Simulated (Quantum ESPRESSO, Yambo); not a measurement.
# Converging GW for GeH (chair-type functionalised monolayer) in Yambo, part 2 of 2

What does each rung of G0W0 on GeH (chair-type functionalised monolayer) buy?

Quantum ESPRESSO 7.5 and Yambo 5.3.0; PBE and many-body steps on it, plane waves. Known limits of the many-body steps: not at the basis limit; no spin-orbit coupling.

So far. Step 2 (Empty states on the mesh, 6×6×1 mesh, 347 bands): On this mesh the gap is 1.008 eV. Step 4 (90 bands, 81.6 eV): The gap on the mesh goes from 1.01 eV to 2.12 eV, a correction of +1.12 eV.

## 5. 173 bands, 108.8 eV

Level of this step: G0W0 on PBE, plane waves, norm-conserving pseudopotentials (Yambo).

File gw2.in:

```
HF_and_locXC
gw0
dyson
ppa
em1d
rim_cut
rim_w
RandQpts= 3000000
RandGvec= 100 RL
CUTGeo= "slab z"
RandGvecW= 9 RL
EXXRLvcs= 116 Ry
VXCRLvcs= 464 Ry
Chimod= "HARTREE"
% BndsRnXp
 1 | 173 |
%
NGsBlkXp= 8 Ry
% LongDrXp
 1 | 1 | 0 |
%
% GbndRnge
 1 | 173 |
%
DysSolver= "n"
ExtendOut
PPAPntXp= 27.21138 eV
% QPkrange
 1 | 1 | 22 | 25 |
%
```

Command:

```bash
> OMP_NUM_THREADS=1 mpirun -n 4 yambo -F gw2.in -J gw2 -C gw2 > gw2.log
```

Log:

```text
 Yambo, version 5.3.0

 [02] CORE Variables Setup
 =========================

  [... cell, symmetries and grids as in the set-up ...]

  [02.05] Energies & Occupations
  ==============================

  [X] === General ===
  [X] Electronic Temperature                        :  0.000000  0.000000 [eV K]
  [X] Bosonic    Temperature                        :  0.000000  0.000000 [eV K]
  [X] Finite Temperature mode                       : no
  [X] El. density                                   :  0.18850E+24 [cm-3]
  [X] Fermi Level                                   : -2.091276 [eV]

  [X] === Gaps and Widths ===
  [X] Conduction Band Min                           :  1.007750 [eV]
  [X] Valence Band Max                              :  0.000000 [eV]
  [X] Filled Bands                                  :  23
  [X] Empty Bands                                   :    24   347
  [X] Direct Gap                                    :  1.007750 [eV]
  [X] Direct Gap localized at k                     :  1
  [X] Indirect Gap                                  :  1.007750 [eV]
  [X] Indirect Gap between kpts                     :  1  1
  [X] Last valence band width                       :  3.002820 [eV]
  [X] 1st conduction band width                     :  3.376807 [eV]

 [03] Transferred momenta grid and indexing
 ==========================================

 IBZ Q-points                                      :   7
 BZ  Q-points                                      :   36

 K/Q-points units:
 rlu = crystal or reduced units; cc = cartesian coordinates; iku = interal k-units

 Q [1]          [rlu]:  0.000000  0.000000  0.000000
 Q [2]          [rlu]: -0.18861E-17  0.16667       0.0000
 Q [3]          [rlu]: -0.37721E-17  0.33333       0.0000
[...]
[09.02] RIM-W integrals
  =======================

  8 x (sBL volume)        :  0.033472 [a.u.]
  sBZ random points       :  3000000
  Points outside the sBZ  :  24000829
  RL volume               :  0.150624 [a.u.]
  Integrated volume       :  0.150619 [a.u.]

  [09.03] RIM integrals
  =====================

  Comparison between head Wc = W - v averages: < Wc > [au] RIM-W/RIM

   < -Wc [Q = 1] > 0.348452E-1 0.772707E-4 * < -Wc [Q = 2] > 0.003598 0.003424
   < -Wc [Q = 3] > 0.600123E-3 0.583845E-3 * < -Wc [Q = 4] > 0.195494E-3 0.192565E-3
   < -Wc [Q = 5] > 0.899399E-3 0.872437E-3 * < -Wc [Q = 6] > 0.283914E-3 0.279975E-3
   < -Wc [Q = 7] > 0.134071E-3 0.133090E-3

  Comparison between head Wc = W - v averages: < Wc > [au] RIM-W/RIM

   < -Wc [G = 1,G`=0] > 0.348452E-1 0.772707E-4 * < -Wc [G = 2,G`=0] >-0.001727 0.000000
   < -Wc [G = 3,G`=0] >-0.001727 0.000000 * < -Wc [G = 4,G`=0] > 0.118075E-3  0.00000
   < -Wc [G = 5,G`=0] > 0.118062E-3  0.00000 * < -Wc [G = 6,G`=0] >-0.297984E-4  0.00000
   < -Wc [G = 7,G`=0] >-0.297852E-4  0.00000 * < -Wc [G = 8,G`=0] > 0.284149E-7  0.00000
   < -Wc [G = 9,G`=0] > 0.272543E-7  0.00000

 [10] G0W0 (W PPA)
 =================

 [  GW  ] Bands range     :    1  173
 [GW/PPA] G damping       :  0.100000 [eV]

 QP @ state[ 1 ] K range:  1  1
 QP @ state[ 1 ] b range:  22  25

  Sc/G bands                                       :    1  173
  Sc/G damping                                     :  0.100000 ev
  Sc bands terminator                              : no
  Sx RL components                                 :   34749

  QP @ state[ 1 ] K range                          :  1  1
  QP @ state[ 1 ] b range                          :  22  25
  GF energies kind                                 : Perdew, Burke & Ernzerhof(X)+Perdew, Burke & Ernzerhof(C)
  GF WF`s kind                                     : Perdew, Burke & Ernzerhof(X)+Perdew, Burke & Ernzerhof(C)
  Xs energies kind                                 : Perdew, Burke & Ernzerhof(X)+Perdew, Burke & Ernzerhof(C)
  Xs WF`s kind                                     : Perdew, Burke & Ernzerhof(X)+Perdew, Burke & Ernzerhof(C)

 [14] Game Over & Game summary
```

Numbers from this step:

* G0W0 gap on the points computed: 2.138 eV
* starting gap on the mesh: 1.008 eV
* k of the valence top: 0, 0, 0
* k of the conduction bottom: 0, 0, 0
* least direct G0W0 gap on the computed points: 2.138 eV
* Z at the valence top: 0.7154
* Z at the conduction bottom: 0.7161

Against G0W0 in Yambo (6×6×1 mesh, 90 bands, screening to 81.6 eV, Godby-Needs plasmon pole), the gap moves by +0.014 eV.

## 6. 347 bands, 136.1 eV

gw3.in, as its differences from gw2.in of step 5:

```diff
@@ -15,5 +15,5 @@
 % BndsRnXp
- 1 | 173 |
+ 1 | 347 |
 %
-NGsBlkXp= 8 Ry
+NGsBlkXp= 10 Ry
 % LongDrXp
@@ -22,3 +22,3 @@
 % GbndRnge
- 1 | 173 |
+ 1 | 347 |
 %
```

Command:

```bash
> OMP_NUM_THREADS=1 mpirun -n 4 yambo -F gw3.in -J gw3 -C gw3 > gw3.log
```

Log:

```text
 Yambo, version 5.3.0

 [02] CORE Variables Setup
 =========================

  [... cell, symmetries and grids as in the set-up ...]

  [02.05] Energies & Occupations
  ==============================

  [X] === General ===
  [X] Electronic Temperature                        :  0.000000  0.000000 [eV K]
  [X] Bosonic    Temperature                        :  0.000000  0.000000 [eV K]
  [X] Finite Temperature mode                       : no
  [X] El. density                                   :  0.18850E+24 [cm-3]
[...]
Sc bands terminator                              : no
  Sx RL components                                 :   34749

  QP @ state[ 1 ] K range                          :  1  1
  QP @ state[ 1 ] b range                          :  22  25
  GF energies kind                                 : Perdew, Burke & Ernzerhof(X)+Perdew, Burke & Ernzerhof(C)
  GF WF`s kind                                     : Perdew, Burke & Ernzerhof(X)+Perdew, Burke & Ernzerhof(C)
  Xs energies kind                                 : Perdew, Burke & Ernzerhof(X)+Perdew, Burke & Ernzerhof(C)
  Xs WF`s kind                                     : Perdew, Burke & Ernzerhof(X)+Perdew, Burke & Ernzerhof(C)

 [14] Game Over & Game summary
```

Numbers from this step:

```yaml
g0w0_gap_on_the_points_computed: 2.131 eV
starting_gap_on_the_mesh: 1.008 eV
k_of_the_valence_top: 0, 0, 0
k_of_the_conduction_bottom: 0, 0, 0
least_direct_g0w0_gap_on_the_computed_points: 2.131 eV
```

Against G0W0 in Yambo (6×6×1 mesh, 173 bands, screening to 108.8 eV, Godby-Needs plasmon pole), the gap moves by −0.007 eV.

## 7. Side by side

```csv
run,mesh,bands,screening cutoff (eV),DFT gap (eV),gap on the mesh (eV),direct (eV)
"90 bands, 81.6 eV",6×6×1,90,81.6,1.008,2.124,2.124
"173 bands, 108.8 eV",6×6×1,173,108.8,1.008,2.138,2.138
"347 bands, 136.1 eV",6×6×1,347,136.1,1.008,2.131,2.131
```

## 8. Results

```yaml
90_bands_81p6_ev: 2.124 eV
173_bands_108p8_ev: 2.138 eV
347_bands_136p1_ev: 2.131 eV
known_limits: not at the basis limit; no spin-orbit coupling
```

From the first rung to the last the gap moves by +0.01 eV. The gap turns back along the series, so no limit is drawn from it. In the G0W0 runs levels were corrected at 1 k point alone, so a gap called «on the mesh» is the least over those, and an edge elsewhere would be missed. The many-body steps are scalar-relativistic: spin-orbit coupling is not in them.

[Paths, hosts, dates, memory and timing lines, banners, echoed tables and standing remarks are left out of the program output.]

[Logs are printed without paths, hosts, clocks, repeated set-up lines and the standing remarks that a program may print on its own settings, such as how far it seeks lower states.]

[Runs of the session that timed out or met a known fault of the program may be left out.]

[Hosts, paths, dates, database ids (printed as entryN), source tags and the programs' standing remarks are cut or masked in the printed files.]
